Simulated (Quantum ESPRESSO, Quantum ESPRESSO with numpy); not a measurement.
## Ba2SeO (invented, CuAu-ordered zincblende type): electron mobility, acoustic against temperature, fitted and tested on a withheld row

System: Ba2SeO (invented, CuAu-ordered zincblende type), 1 O, 1 Se and 2 Ba in the cell, space group P-4m2. Cell as run: a = 4.685, b = 4.685, c = 6.542 Å, angles 90.0, 90.0, 90.0°, 4 atoms. From the study “Ba2SeO (invented, CuAu-ordered zincblende type): polar coupling, polarons and model mobilities”.

Method: DFT PBE, scalar-relativistic, plane waves, GBRV ultrasoft pseudopotentials (Quantum ESPRESSO 7.5). Settings shared by all rows: cutoff 45 Ry, fixed occupations. The continuum model cannot tell whether a carrier traps itself on a few atoms, as holes do in many halides and oxides. Two models stand side by side: the polaron model dresses the carrier and counts polar modes alone, while the relaxation-time model keeps the bare mass and adds acoustic and impurity scattering, so their mobilities need not agree. Hellwarth's formula also reads low where kT is well under the phonon energy, by about 3kT/2ħω. These are closed-form models on parabolic, isotropic bands, good for trends.

Models at n = N_ionised = 1e16 cm^-3; no intervalley or optical deformation scattering.

The table, with one value held back:

| temperature (K) | electron mobility, acoustic (cm²/Vs) |
| --- | --- |
| 100 | 62200 |
| 150 | 33900 |
| 200 | 22000 |
| 300 | 12000 |
| 400 | 7780 |
| 500 | ? |
| 700 | 3360 |

Q: Choose a law, fit it, and give the withheld electron mobility, acoustic (temperature = 500 K).

**Law.** Phonon-limited mobilities often follow a power of the temperature over a limited range, a straight line of ln μ against ln T. Only rows from 200 K up are used. In symbols, ln μ = c0 + c1 ln T, with electron mobility, acoustic in cm²/Vs.

**Fit.** Least squares on 4 rows: the means are 5.88617 for ln T and 9.11763 for ln μ; the sums about the means are Sxx = 0.832076 and Sxy = -1.24841. So c1 = Sxy/Sxx = -1.5004 and c0 = 9.11763 − c1 × 5.88617 = 17.949.

| temperature (K) | ln T | ln μ | computed | fit | computed − fit |
| --- | --- | --- | --- | --- | --- |
| 200 | 5.2983 | 9.9988 | 22000 | 22013.9 | -13.9 |
| 300 | 5.7038 | 9.3927 | 12000 | 11980.3 | 19.7 |
| 400 | 5.9915 | 8.9593 | 7780 | 7780.3 | -0.3 |
| 700 | 6.5511 | 8.1197 | 3360 | 3360.1 | -0.1 |

The exponent is c1 = -1.5, so μ goes as T^-1.5 over this range. This recovers the T^(−3/2) law that the deformation-potential formula has built in.

**Prediction.** At temperature = 500 K, ln T = 6.2146, the fit gives ln μ = 8.6246, so the law predicts 5567.0 cm²/Vs. The computed value is 5570 cm²/Vs, 3.0 above the prediction (0.1 % of it). The row lies between fitted rows, so this is an interpolation.

Measured cost of this study's runs, whether or not they are used above (PBE, Ba2SeO, 4 atoms, cutoff 45 Ry), on shared hosts:

| program | run | k-mesh | dense mesh | hardware | runs | wall time |
| --- | --- | --- | --- | --- | --- | --- |
| Quantum ESPRESSO's pw.x | SCF | 4×4×4 | – | 4 MPI ranks of Arm Neoverse V1 | 1 | 22 s |
| Quantum ESPRESSO's pw.x | cell relaxation | 6×6×4 | – | 4 MPI ranks of Arm Neoverse V1 | 1 | 10 min |
| Quantum ESPRESSO's pw.x | SCF | 6×6×4 | – | 4 MPI ranks of Arm Neoverse V1 | 1 | 35 s |
| Quantum ESPRESSO's pw.x | states at fixed density | 12×12×10 | 12×12×10 | 4 MPI ranks of Arm Neoverse V1 | 1 | 96 s |
| Quantum ESPRESSO's pw.x | bands at fixed density | – | – | 4 MPI ranks of Arm Neoverse V1 | 10 | 3.1 to 94 s each |
| Quantum ESPRESSO's pw.x | relaxation of atoms | 4×4×4 | – | 4 MPI ranks of Arm Neoverse V1 | 6 | 83 s to 1.8 min each |
| Quantum ESPRESSO's ph.x | phonons by linear response | 6×6×4 | – | 4 MPI ranks of Arm Neoverse V1 | 1 | 15 min |
| Quantum ESPRESSO's dynmat.x | zone-centre modes, IR and Raman | 6×6×4 | – | 1 thread of Arm Neoverse V1 | 3 | 0.46 s each |

Each time is that of one step. Some steps read the files of earlier runs, which need not all be listed here.

[Hosts, paths, dates, database ids (printed as entryN), source tags and the programs' standing remarks are cut or masked in the printed files.]
